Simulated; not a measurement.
# C on Nb(110): change of the work function, part 3 of 5

How does C on the hollow site change the work function of Nb(110) as the layer fills?

Plane-wave DFT, LDA, built-in PAW (the session's first sound run).

So far, work function, upper face (eV): step 2 (the clean slab) 4.69; step 3 (37 atoms, coverage 0.111 ML, cell 3x3) 4.72.

## 4. The covered slab, k-mesh 6×6×1, coverage 0.25 ML

System of this step: Nb16C (C/Nb(110)). The cell holds 17 atoms: 16 Nb and 1 C. Its edges and angles: a = 5.716 Å, b = 5.716 Å, c = 26.548 Å, α = 90.0°, β = 90.0°, γ = 70.5°. Vacuum lies along c.

Another coverage, to see how the dipoles act on each other as their distance changes.

File input.yaml:

```yaml
crystal:
  lattice:
    - [4.6669047558, -3.3, 0.0]
    - [4.6669047558, 3.3, 0.0]
    - [0.0, 0.0, 26.5480746552]
  atoms:
    - { symbol: Nb, position: [0.0, 0.0, 0.3390076349] }
    - { symbol: Nb, position: [0.25, 0.25, 0.4269029874] }
    - { symbol: Nb, position: [0.0, 0.0, 0.5124621674] }
    - { symbol: Nb, position: [0.25, 0.25, 0.5931674883] }
    - { symbol: Nb, position: [0.0, 0.5, 0.3390076349] }
    - { symbol: Nb, position: [0.25, 0.75, 0.4269029874] }
    - { symbol: Nb, position: [0.0, 0.5, 0.5124621674] }
    - { symbol: Nb, position: [0.25, 0.75, 0.5931674883] }
    - { symbol: Nb, position: [0.5, 0.0, 0.3390076349] }
    - { symbol: Nb, position: [0.75, 0.25, 0.4269029874] }
    - { symbol: Nb, position: [0.5, 0.0, 0.5124621674] }
    - { symbol: Nb, position: [0.75, 0.25, 0.5931674883] }
    - { symbol: Nb, position: [0.5, 0.5, 0.3390076349] }
    - { symbol: Nb, position: [0.75, 0.75, 0.4269029874] }
    - { symbol: Nb, position: [0.5, 0.5, 0.5124621674] }
    - { symbol: Nb, position: [0.75, 0.75, 0.5931674883] }
    - { symbol: C, position: [0.42, 0.42, 0.6609923651] }
kpoints:
  mp_grid: { grid: [6, 6, 1] }
hamiltonian:
  xc: lda
scf:
  occupations: { method: fermi_dirac, width: 0.1 }
  convergence: { dr2_threshold: 1.0e-08 }
efield:
  axis: 3
  dipole_correction: true
  ramp_position: 0.97
  ramp_width: 0.06
relax:
  f_tol: 0.02
  max_steps: 60
  constraints: [{ sites: [0, 1, 4, 5, 8, 9, 12, 13] }]
output:
  bader: true
  dos: { projected: true, e_range: [-8, 4] }
  write_potential: true
  write_density: true
  volumetric_format: npy
  elf: true
```

Command:

```console
$ dft run input.yaml --threads 4 --pin off --max-ram 12288MiB --backend cpu --events-out ev --progress --plain --runs-dir out
```

Numbers of over 12 decimals in the logs are rounded to 6 here.

The log of the run:

```text
[...]
Crystal: 17 atoms, lattice volume = 817.722 Å³
Basis set: ecut = 420 eV, 16049 PW (Γ)
Bands: 128, of which v1, the nominal top of the filled ones, is band 106 counted from 1 (105 counted from 0)
Symmetry: 2 space group operations
[...]
k-points: 13 of 36 (time reversal used)
[...]
SCF iter   1: F=—  HF=-71312.445478 eV  |F-HF|=—  |Δ(HF+E_count)|=         —  Δρ=1.12e-2  dr2=1.33e1  ethr=1.77e-3  p=-0.187 e·Å  D=-4.13e-2 V/Å  ΔV_dip=1.10 eV  dr2_dipole=2.14e-1  V_vac-E_F(+/−)=6.31/5.21 eV  ⟨swp⟩=8.8  Hψ=8329  notcnv=0
[...]
SCF iter   9: F=-71312.018963 eV  HF=-71312.018963 eV  |F-HF|=7.97e-9  |Δ(HF+E_count)|=   7.96e-8  Δρ=9.06e-7  dr2=8.02e-9  ethr=4.72e-12  p=-0.199 e·Å  D=-4.41e-2 V/Å  ΔV_dip=1.17 eV  dr2_dipole=8.25e-11  V_vac-E_F(+/−)=5.96/4.79 eV  ⟨swp⟩=11.8  Hψ=12649  notcnv=0
SCF 1 converged in 9 iterations: F = -71312.018963 eV  dr2 = 8.02e-9
[...]
relax step   1: F+E_penalty+E_count = -71312.01896264 eV  Δ(F+E_penalty+E_count) = +0.000e0 eV  max|allowed force component| = 4.866e0 eV/Å  Δτ_max = 0.0000 Å  (9 SCF iters, accepted)
[...]
SCF iter   9: F=-71313.418811 eV  HF=-71313.418811 eV  |F-HF|=4.67e-9  |Δ(HF+E_count)|=   9.11e-8  Δρ=7.47e-7  dr2=8.13e-9  ethr=4.72e-12  p=-0.164 e·Å  D=-3.64e-2 V/Å  ΔV_dip=0.97 eV  dr2_dipole=3.35e-11  V_vac-E_F(+/−)=5.76/4.79 eV  ⟨swp⟩=9.8  Hψ=13197  notcnv=0
SCF 2 converged in 9 iterations: F = -71313.418811 eV  dr2 = 8.13e-9
relax step   2: F+E_penalty+E_count = -71313.41881127 eV  Δ(F+E_penalty+E_count) = -1.400e0 eV  max|allowed force component| = 4.332e0 eV/Å  Δτ_max = 0.1949 Å  (9 SCF iters, accepted)
[...]
SCF iter   9: F=-71314.319972 eV  HF=-71314.319972 eV  |F-HF|=2.92e-9  |Δ(HF+E_count)|=   7.27e-8  Δρ=5.43e-7  dr2=3.73e-9  ethr=4.72e-12  p=-0.118 e·Å  D=-2.62e-2 V/Å  ΔV_dip=0.70 eV  dr2_dipole=7.91e-11  V_vac-E_F(+/−)=5.48/4.79 eV  ⟨swp⟩=11.2  Hψ=12665  notcnv=0
SCF 3 converged in 9 iterations: F = -71314.319972 eV  dr2 = 3.73e-9
[...]
relax step   3: F+E_penalty+E_count = -71314.31997240 eV  Δ(F+E_penalty+E_count) = -9.012e-1 eV  max|allowed force component| = 2.137e0 eV/Å  Δτ_max = 0.1950 Å  (9 SCF iters, accepted)
[... from here on, the SCF cycles and remarks between the steps are left out ...]
relax step   4: F+E_penalty+E_count = -71314.65939373 eV  Δ(F+E_penalty+E_count) = -3.394e-1 eV  max|allowed force component| = 5.515e-1 eV/Å  Δτ_max = 0.1905 Å  (9 SCF iters, accepted)
relax step   5: F+E_penalty+E_count = -71314.77269379 eV  Δ(F+E_penalty+E_count) = -1.133e-1 eV  max|allowed force component| = 2.631e-1 eV/Å  Δτ_max = 0.1973 Å  (9 SCF iters, accepted)
relax step   6: F+E_penalty+E_count = -71314.80199371 eV  Δ(F+E_penalty+E_count) = -2.930e-2 eV  max|allowed force component| = 2.944e-1 eV/Å  Δτ_max = 0.0710 Å  (9 SCF iters, accepted)
relax step   7: F+E_penalty+E_count = -71314.86914242 eV  Δ(F+E_penalty+E_count) = -6.715e-2 eV  max|allowed force component| = 4.512e-1 eV/Å  Δτ_max = 0.2000 Å  (9 SCF iters, accepted)
relax step   8: F+E_penalty+E_count = -71314.97971805 eV  Δ(F+E_penalty+E_count) = -1.106e-1 eV  max|allowed force component| = 5.423e-1 eV/Å  Δτ_max = 0.1830 Å  (10 SCF iters, accepted)
relax step   9: F+E_penalty+E_count = -71315.13678783 eV  Δ(F+E_penalty+E_count) = -1.571e-1 eV  max|allowed force component| = 7.501e-1 eV/Å  Δτ_max = 0.1836 Å  (9 SCF iters, accepted)
relax step  10: F+E_penalty+E_count = -71315.32742040 eV  Δ(F+E_penalty+E_count) = -1.906e-1 eV  max|allowed force component| = 7.340e-1 eV/Å  Δτ_max = 0.1905 Å  (10 SCF iters, accepted)
relax step  11: F+E_penalty+E_count = -71315.48528721 eV  Δ(F+E_penalty+E_count) = -1.579e-1 eV  max|allowed force component| = 4.944e-1 eV/Å  Δτ_max = 0.1944 Å  (9 SCF iters, accepted)
relax step  12: F+E_penalty+E_count = -71315.55835013 eV  Δ(F+E_penalty+E_count) = -7.306e-2 eV  max|allowed force component| = 6.530e-1 eV/Å  Δτ_max = 0.1992 Å  (10 SCF iters, accepted)
relax step  13: F+E_penalty+E_count = -71315.52993344 eV  Δ(F+E_penalty+E_count) = +2.842e-2 eV  max|allowed force component| = 1.032e0 eV/Å  Δτ_max = 0.0983 Å  (9 SCF iters, rejected (line search))
relax step  14: F+E_penalty+E_count = -71315.59120356 eV  Δ(F+E_penalty+E_count) = -3.285e-2 eV  max|allowed force component| = 9.550e-2 eV/Å  Δτ_max = 0.0477 Å  (9 SCF iters, accepted)
SCF iter   1: F=—  HF=-71315.594109 eV  |F-HF|=—  |Δ(HF+E_count)|=         —  Δρ=6.10e-4  dr2=3.83e-3  ethr=5.27e-5  p=0.035 e·Å  D=7.66e-3 V/Å  ΔV_dip=-0.20 eV  dr2_dipole=2.54e-5  V_vac-E_F(+/−)=4.61/4.82 eV  ⟨swp⟩=2.0  Hψ=2787  notcnv=0
[...]
SCF iter   7: F=-71315.592773 eV  HF=-71315.592773 eV  |F-HF|=9.37e-9  |Δ(HF+E_count)|=   1.15e-7  Δρ=6.23e-7  dr2=3.80e-9  ethr=4.72e-12  p=0.035 e·Å  D=7.65e-3 V/Å  ΔV_dip=-0.20 eV  dr2_dipole=3.35e-11  V_vac-E_F(+/−)=4.61/4.82 eV  ⟨swp⟩=10.9  Hψ=12428  notcnv=0
SCF 15 converged in 7 iterations: F = -71315.592773 eV  dr2 = 3.80e-9
relax step  15: F+E_penalty+E_count = -71315.59277341 eV  Δ(F+E_penalty+E_count) = -1.570e-3 eV  max|allowed force component| = 4.381e-3 eV/Å  Δτ_max = 0.0121 Å  (7 SCF iters, accepted)
[...]
SCF converged after 7 iterations
Free energy (F): -71315.592773 eV
[...]
Internal energy: -71314.933905 eV  (E = F + TS)
E sigma→0 (E₀):  -71315.263339 eV
Entropy (-TS):   -0.658869 eV (-38.757 meV/atom)
Fermi energy:    3.382555 eV
Dipole field:    D = 0.007648 V/Å  (p = 0.034561 e·Å, saw-weighted, corrected)
Work function:   Φ+ = 4.6134 eV   Φ− = 4.8165 eV
[...]
--- Forces (eV/Å), atoms counted from 1 ---
  atom   1  Nb    -0.00003770    -0.00000000     0.82448785
  atom   2  Nb     0.22341830     0.00000000    -0.64449185
  atom   3  Nb     0.00009061     0.00000000     0.00240972
  atom   4  Nb    -0.00117183    -0.00000000    -0.00199075
  atom   5  Nb    -0.00000651    -0.00005937     0.72145459
  atom   6  Nb     0.00111050     0.07805229    -0.87018572
  atom   7  Nb     0.00068355    -0.00156980    -0.00142728
  atom   8  Nb    -0.00111020    -0.00350939    -0.00150270
  atom   9  Nb    -0.00000651     0.00005937     0.72145459
  atom  10  Nb     0.00111050    -0.07805229    -0.87018572
  atom  11  Nb     0.00068355     0.00156980    -0.00142728
  atom  12  Nb    -0.00111020     0.00350939    -0.00150270
  atom  13  Nb    -0.00032522    -0.00000000     0.76681855
  atom  14  Nb    -0.22118678    -0.00000000    -0.64410040
  atom  15  Nb    -0.00008983    -0.00000000    -0.00154634
  atom  16  Nb    -0.00183572     0.00000000    -0.00253768
  atom  17  C     -0.00021872    -0.00000000     0.00438056
  max |Σ_I F_I| component: 1.07e-4 eV/Å
--- Band table (eV; the first three rows and the last of 13) ---
  k-point 0: bands = [... 102 lower, 3.5092, 3.6047, 3.6119, 3.6980, 3.9316, 3.9382, 3.9886, 4.3118, ... 18 higher]
  k-point 1: bands = [... 102 lower, 3.3288, 3.3333, 3.5316, 3.6394, 3.6823, 3.9944, 4.0687, 4.2808, ... 18 higher]
  k-point 2: bands = [... 102 lower, 3.0129, 3.1193, 3.1439, 3.3783, 3.4661, 3.6394, 3.7042, 3.7646, ... 18 higher]
  k-point 12: bands = [... 102 lower, 3.0272, 3.1442, 3.4129, 3.4649, 3.4901, 3.5134, 3.5268, 3.5866, ... 18 higher]
--- Relaxed structure (15 steps of the walk, 14 accepted, 0 SCFs on fresh bases) ---
  F+E_penalty+E_count = -71315.59277341 eV   max|allowed force component| = 4.381e-3 eV/Å
  atoms:
    - { symbol: Nb, position: [0.0, 0.0, 0.339008] }
    - { symbol: Nb, position: [0.250000, 0.250000, 0.426903] }
    - { symbol: Nb, position: [5.911182435254781e-5, 5.911182435254781e-5, 0.509655] }
    - { symbol: Nb, position: [0.269396, 0.269396, 0.593902] }
    - { symbol: Nb, position: [-2.7755575615628914e-17, 0.5, 0.339008] }
    - { symbol: Nb, position: [0.250000, 0.750000, 0.426903] }
    - { symbol: Nb, position: [2.9324746854519912e-5, 0.500077, 0.512140] }
    - { symbol: Nb, position: [0.198460, 0.801804, 0.600513] }
    - { symbol: Nb, position: [0.5, -2.7755575615628914e-17, 0.339008] }
    - { symbol: Nb, position: [0.750000, 0.250000, 0.426903] }
    - { symbol: Nb, position: [0.500077, 2.9324746854519912e-5, 0.512140] }
    - { symbol: Nb, position: [0.801804, 0.198460, 0.600513] }
    - { symbol: Nb, position: [0.500000, 0.500000, 0.339008] }
    - { symbol: Nb, position: [0.750000, 0.750000, 0.426903] }
    - { symbol: Nb, position: [0.500063, 0.500063, 0.513966] }
    - { symbol: Nb, position: [0.730867, 0.730867, 0.593906] }
    - { symbol: C, position: [0.500127, 0.500127, 0.600445] }
--- Bader charges: 17 sites ---
  site symbol  charge [e]  shift [e]
     0     Nb     -0.0713     0.0000
     1     Nb      0.0776     0.0000
     2     Nb      0.0135     0.0000
     3     Nb      0.3112     0.0002
     4     Nb     -0.0788     0.0000
     5     Nb      0.0592     0.0000
     6     Nb      0.0568     0.0000
     7     Nb      0.2334     0.0005
     8     Nb     -0.0787     0.0000
     9     Nb      0.0591     0.0000
    10     Nb      0.0568     0.0000
    11     Nb      0.2334     0.0005
    12     Nb     -0.0737     0.0000
    13     Nb      0.0776     0.0000
    14     Nb      0.3513     0.0003
    15     Nb      0.3113     0.0002
    16      C     -1.5385     0.0002
  estimated error of the sums over rays = 9.2e-4 e
```

Run time: 12 min. Hardware: 4 threads of Arm Neoverse V1, shared host; peak memory 2.8 GiB.

Relaxation path:

| step | energy less that of the first step (eV) | largest force component (eV/Å) |
| --- | --- | --- |
| 1 | 0.0000 | 4.8663 |
| 2 | -1.3998 | 4.3316 |
| 3 | -2.3010 | 2.1371 |
| 4 | -2.6404 | 0.5515 |
| 5 | -2.7537 | 0.2631 |
| 6 | -2.7830 | 0.2944 |
| 7 | -2.8502 | 0.4512 |
| 8 | -2.9608 | 0.5423 |
| 9 | -3.1178 | 0.7501 |
| 10 | -3.3085 | 0.7340 |
| 11 | -3.4663 | 0.4944 |
| 12 | -3.5394 | 0.6530 |
| 13 | -3.5110 | 1.0318 |
| 14 | -3.5722 | 0.0955 |
| 15 | -3.5738 | 0.0044 |

Relaxation step 13 was tried and not accepted.

The run keeps the 2 symmetry operations that it works with, so distortions that break them were not tested.

The atoms that moved most (Å):

| atom | dx | dy | dz | length |
| --- | --- | --- | --- | --- |
| C17 | 0.748 | 0.000 | -1.607 | 1.773 |
| Nb8 | 0.001 | 0.341 | 0.195 | 0.393 |
| Nb12 | 0.001 | -0.341 | 0.195 | 0.393 |
| Nb4 | 0.181 | 0.000 | 0.020 | 0.182 |
| Nb16 | -0.179 | 0.000 | 0.020 | 0.180 |
| Nb3 | 0.001 | 0.000 | -0.075 | 0.075 |
| Nb15 | 0.001 | 0.000 | 0.040 | 0.040 |
| Nb11 | 0.000 | 0.000 | -0.009 | 0.009 |

Final coordinates:

```cif
data_structure
_symmetry_space_group_name_H-M 'P 1'
_symmetry_Int_Tables_number 1
_cell_length_a 5.7158
_cell_length_b 5.7158
_cell_length_c 26.5481
_cell_angle_alpha 90.000
_cell_angle_beta 90.000
_cell_angle_gamma 70.529
_cell_volume 817.72
loop_
_atom_site_label
_atom_site_type_symbol
_atom_site_fract_x
_atom_site_fract_y
_atom_site_fract_z
_atom_site_occupancy
Nb1 Nb 0.00000 0.00000 0.33901 1
Nb2 Nb 0.25000 0.25000 0.42690 1
Nb3 Nb 0.00006 0.00006 0.50965 1
Nb4 Nb 0.26940 0.26940 0.59390 1
Nb5 Nb 0.00000 0.50000 0.33901 1
Nb6 Nb 0.25000 0.75000 0.42690 1
Nb7 Nb 0.00003 0.50008 0.51214 1
Nb8 Nb 0.19846 0.80180 0.60051 1
Nb9 Nb 0.50000 0.00000 0.33901 1
Nb10 Nb 0.75000 0.25000 0.42690 1
Nb11 Nb 0.50008 0.00003 0.51214 1
Nb12 Nb 0.80180 0.19846 0.60051 1
Nb13 Nb 0.50000 0.50000 0.33901 1
Nb14 Nb 0.75000 0.75000 0.42690 1
Nb15 Nb 0.50006 0.50006 0.51397 1
Nb16 Nb 0.73087 0.73087 0.59391 1
C17 C 0.50013 0.50013 0.60045 1
```

This step gave:

- energy at zero smearing: -71315.2633 eV
- work function, upper face: 4.613 eV
- work function, lower face: 4.816 eV
- dipole along the normal: 0.03456 e·Å
- step between the vacuum levels: -0.2030 eV

The density of states has structure finer than the step of the table below, so its rows give means over 0.25 eV, whole bins alone (the curve runs from -8 to 1.8 eV). Peaks (eV: height): -1.710: 33.6, -1.530: 37.2, -1.350: 33.2, -1.290: 37.3, -1.050: 28.6, -0.750: 29.0, -0.450: 31.8.

Density of states against energy, zero at the Fermi level; means over each step:

| energy (eV) | density of states (states/eV a cell) |
| --- | --- |
| -5.75 | 0 |
| -5.50 | 0.206 |
| -5.25 | 1.14 |
| -5.00 | 4.00 |
| -4.75 | 3.88 |
| -4.50 | 4.85 |
| -4.25 | 9.09 |
| -4.00 | 6.28 |
| -3.75 | 5.94 |
| -3.50 | 9.37 |
| -3.25 | 16.5 |
| -3.00 | 17.1 |
| -2.75 | 19.7 |
| -2.50 | 19.4 |
| -2.25 | 17.7 |
| -2.00 | 17.2 |
| -1.75 | 19.3 |
| -1.50 | 26.5 |
| -1.25 | 23.2 |
| -1.00 | 22.6 |
| -0.75 | 23.3 |
| -0.50 | 26.6 |
| -0.25 | 22.8 |
| 0.00 | 20.1 |
| 0.25 | 18.8 |
| 0.50 | 12.8 |
| 0.75 | 11.6 |
| 1.00 | 13.7 |
| 1.25 | 12.1 |
| 1.50 | 15.6 |

Projected DOS per atom over height of the atomic layer and energy from the Fermi level. Layers: Nb4 Nb4 Nb4 Nb4C from below.

Values in states/eV, 22 rows by 4 columns, each cell a mean:
```
1.34 0.71 0.69 0.84
0.98 0.55 0.57 0.71
0.90 0.53 0.51 0.76
1.45 0.79 0.75 1.16
1.71 1.15 1.07 1.15
2.06 1.23 1.27 1.29
1.68 1.35 1.24 1.18
1.53 1.93 1.67 0.95
0.79 0.85 1.11 1.05
1.33 1.22 1.18 0.82
1.00 1.47 1.29 0.68
0.63 1.16 1.08 0.46
0.25 0.33 0.40 0.52
0.14 0.19 0.38 0.98
0.05 0.11 0.16 0.57
0.05 0.11 0.13 0.28
0.01 0.02 0.02 0.01
0.00 0.00 0.00 0.00
0.00 0.00 0.00 0.00
0.00 0.00 0.00 0.00
0.00 0.00 0.00 0.00
0.00 0.00 0.00 0.00
```
Columns: height of the atomic layer (Å) from 9 to 15.9; rows upwards: energy from the Fermi level (eV) from -7.96 to 1.75.

Electrostatic potential energy in the ca plane at fractional y = 0.500, with atoms of Nb and C within 0.2 Å of it. With pseudopotentials it is smooth inside the atoms' cores, unlike the true potential.

Values in eV, 8 rows by 16 columns, each cell a mean:
```
-20 -52  -3   4   2 -42 -33   3   4   7   8   8   8   8   8   8
  1  -4   4   2   4  -2  -1   2   1   6   8   8   8   8   8   8
 -2 -13   3   2   4  -9  -7   3   0   7   8   8   8   8   8   8
-27 -62  -5   5   2 -48 -45 -11 -39   6   8   8   8   8   8   8
-20 -52  -3   4   3 -39 -36  -6 -25   7   8   8   8   8   8   8
  1  -4   4   2   4  -2  -1   3   2   6   8   8   8   8   8   8
 -2 -13   3   2   4 -10  -7   2   1   6   8   8   8   8   8   8
-27 -62  -5   4   1 -51 -41   3   5   7   8   8   8   8   8   8
```
Columns run along c (16.0 Å, from fractional 0.30 to 0.90 of the cell; values clipped at the 3rd and 97th percentile), rows up along a (5.7 Å). Atoms in or near the plane, at fractional coordinates: Nb at (0.34, 0.00), Nb at (0.51, 0.00), Nb at (0.34, 0.50), Nb at (0.51, 0.50), C at (0.60, 0.50).

Valence density in the ca plane at fractional y = 0.500, with atoms of Nb and C within 0.2 Å of it. It is the smooth field of the valence electrons, not physical close to the nuclei.

Ten even steps from '0' (0.0 e/Å³) to '9' (5.0 e/Å³), each cell a mean:
```
03898310000001499720000000000000000000000000
01354100000000145310000000000000000000000000
00011000000000011000000000000000000000000000
00000000000000000000000000000000000000000000
00011000000000011000000000000000000000000000
01354100000000145310012100000000000000000000
03798310000000389831123210000000000000000000
03899410000001499931123310000000000000000000
02586200000000268620112210000000000000000000
00122000000000022100011100000000000000000000
00000000000000000000000000000000000000000000
00000000000000000000000000000000000000000000
00122000000000122100000000000000000000000000
02586200000000378510000000000000000000000000
03999410000001599830000000000000000000000000
```
Columns run along c (16.0 Å, from fractional 0.30 to 0.90 of the cell), rows up along a (5.7 Å). Atoms in or near the plane, at fractional coordinates: Nb at (0.34, 0.00), Nb at (0.51, 0.00), Nb at (0.34, 0.50), Nb at (0.51, 0.50), C at (0.60, 0.50).

ELF in the ca plane at fractional y = 0.500, with atoms of Nb and C within 0.2 Å of it. It is the smooth field of the valence electrons, not physical close to the nuclei.

Ten even steps from '0' (0.00) to '9' (0.77), each cell a mean:
```
27978835544533887963454455542100000000000000
14798435433443489733433344432100000000000000
22343345433454333334322233321000000000000000
43333455333456433345323333321000000000000000
22343345433454334333456665321000000000000000
14798435433443488733699997521000000000000000
27968735544543786963784699631000000000000000
28847835644543884873772499631000000000000000
16999635543542699953798998631000000000000000
13565335433453356523578886421000000000000000
33333455333455433344334444321000000000000000
33333455333455433345322233321000000000000000
12565335433453356433432334432100000000000000
16999635543443799943443345542100000000000000
28847835644534873973554456543100000000000000
```
Columns run along c (16.0 Å, from fractional 0.30 to 0.90 of the cell), rows up along a (5.7 Å). Atoms in or near the plane, at fractional coordinates: Nb at (0.34, 0.00), Nb at (0.51, 0.00), Nb at (0.34, 0.50), Nb at (0.51, 0.50), C at (0.60, 0.50).

The relaxation took 15 steps and lowered the energy by 3.6 eV; the largest force on the free atoms ends at 0.0044 eV/Å.

By hand: a sheet of dipoles makes a step −p/(ε₀A) in the electron's potential. With e/ε₀ = 180.95 V·Å, p = 0.03456 e·Å and A = 30.80 Å², that is −180.95 × (0.03456) / 30.80 = -0.203 eV, and the two vacuum levels of the run differ by -0.203 eV.

The covered face has 4.61 eV, -0.08 eV against the clean one; the bare back face has moved by +0.03 eV, a measure of how thin the slab is. The added atoms end 0.0 Å under the highest substrate atom on average, so this is no overlayer any more.

(Part 3 of 5 ends here.)

[Logs are printed without paths, hosts, clocks, repeated set-up lines and the standing remarks that a program may print on its own settings, such as how far it seeks lower states.]

[Hosts, paths, dates, database ids (printed as entryN), source tags and the programs' standing remarks are cut or masked in the printed files.]

[Maps of the electrostatic potential energy from the program leave out the sawtooth potential of an applied field or a dipole correction, so their vacuum need not be flat; planar profiles and work functions include it.]

[The density of states shown here was stored with 400 of the rows of the run's finer table, so its peaks can read low, often by over a quarter, or be missed, and its means over a window can be off by a tenth or more.]
